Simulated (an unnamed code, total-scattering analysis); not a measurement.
## TiO2: neutron weights and totals by hand

A simulated model of TiO2 at 2300 K, fixed volume (mean pressure 2.0 GPa), from ab initio molecular dynamics with the unnamed code (PBE, plane waves, PAW default files, Langevin thermostat, no spin, fixed volume), at a lowered cutoff of 330 eV. The average runs over 0.79 ps of 72 atoms, so shells between rare elements are rough. Mean temperature 2328 K, largest m.s.d. 0.93 Å², energy drift +43 meV an atom (last third less first), Langevin friction 10 ps⁻¹; the first quarter of the run is discarded. Start: last frame of a classical run of this cell at the same density and temperature. So short a stretch relaxes bonds and nearest shells but still remembers its start. It is a melt by its history, in a run too short to show flow. The potential energy rises by 43 meV an atom from the first to the last third of the average, so the sample is still heating or disordering and this is no equilibrium average. Atom fractions Ti 0.3333, O 0.6667; masses Ti 47.867, O 15.999 u; density 3.2000 g/cm³; coherent lengths Ti -3.37, O 5.8037 fm. Faber–Ziman partials at a few Q:

| Q (Å⁻¹) | S Ti–O | S O–O | S Ti–Ti |
| --- | --- | --- | --- |
| 2.50 | -1.024 | 2.329 | 2.144 |
| 4.10 | 1.511 | 0.802 | 1.492 |
| 5.30 | 0.719 | 1.120 | 0.898 |

The pair function g(TiO), r in Å, every 0.06 Å up to its first minimum: 1.53 0.05, 1.59 0.34, 1.65 1.54, 1.71 3.25, 1.77 4.68, 1.83 4.81, 1.89 4.50, 1.95 3.76, 2.01 3.00, 2.07 2.36, 2.13 1.81, 2.19 1.26, 2.25 0.93, 2.31 0.71, 2.37 0.67, 2.43 0.50, 2.49 0.43, 2.55 0.35, 2.61 0.30, 2.67 0.29, 2.73 0.29, 2.79 0.30.

**Tasks.** (a) The number density. (b) The neutron weights. (c) The neutron S(Q) at the listed Q. (d) The Bhatia–Thornton terms S_NN and S_CC there. (e) The number of O around Ti.

(a) The mean mass is 0.3333×47.867 + 0.6667×15.999 = 26.621 u, so ρ₀ = 3.2000/(26.621 × 1.66054) = 0.07239 Å⁻³.

(b) ⟨b⟩ = 0.3333×(-3.37) + 0.6667×5.8037 = 2.746 fm. The weight of a pair is ci cj bi bj (2 − δij)/⟨b⟩²: Ti–O -1.153, O–O 1.985, Ti–Ti 0.167; they sum to 1.000.

(c) S = 1 + Σ w (Sij − 1). At 2.50 Å⁻¹: 1 + 2.333 + 2.639 + 0.191 = 6.163; O–O pushes up most. At 4.10 Å⁻¹: 1 − 0.589 − 0.393 + 0.082 = 0.100; Ti–Ti pushes up most; Ti–O pulls down most. At 5.30 Å⁻¹: 1 + 0.324 + 0.238 − 0.017 = 1.545; Ti–O pushes up most; Ti–Ti pulls down most.

(d) S_NN = c₁²S₁₁ + c₂²S₂₂ + 2c₁c₂S₁₂ and S_CC = c₁c₂[1 + c₁c₂(S₁₁ + S₂₂ − 2S₁₂)], with 1 = Ti: 2.50 Å⁻¹: S_NN = 0.82, S_CC/(c₁c₂) = 2.45; 4.10 Å⁻¹: S_NN = 1.19, S_CC/(c₁c₂) = 0.84; 5.30 Å⁻¹: S_NN = 0.92, S_CC/(c₁c₂) = 1.13. A random mixture has S_CC/(c₁c₂) = 1; a value well above it means concentration waves of period 2π/Q: alternation near the main peak or below it, clustering toward Q = 0.

(e) n = 4πρ₀ c(O) Σ r² g Δr. The sum Σ r² g over the listed points is 141.1 Å², so n = 4π × 0.07239 × 0.6667 × 141.1 × 0.06 = 5.14; counting pairs in the frames up to 2.84 Å gives 5.19; the coarse grid accounts for the difference. By balance, each O has n c(Ti)/c(O) = 2.57 Ti.

The run (unnamed code, dynamics stopped short of 781 steps, PBE, TiO2, 72 atoms, k-mesh 1×1×1, cutoff 330 eV) took 84 min on 4 threads of Arm Neoverse V2, shared host.
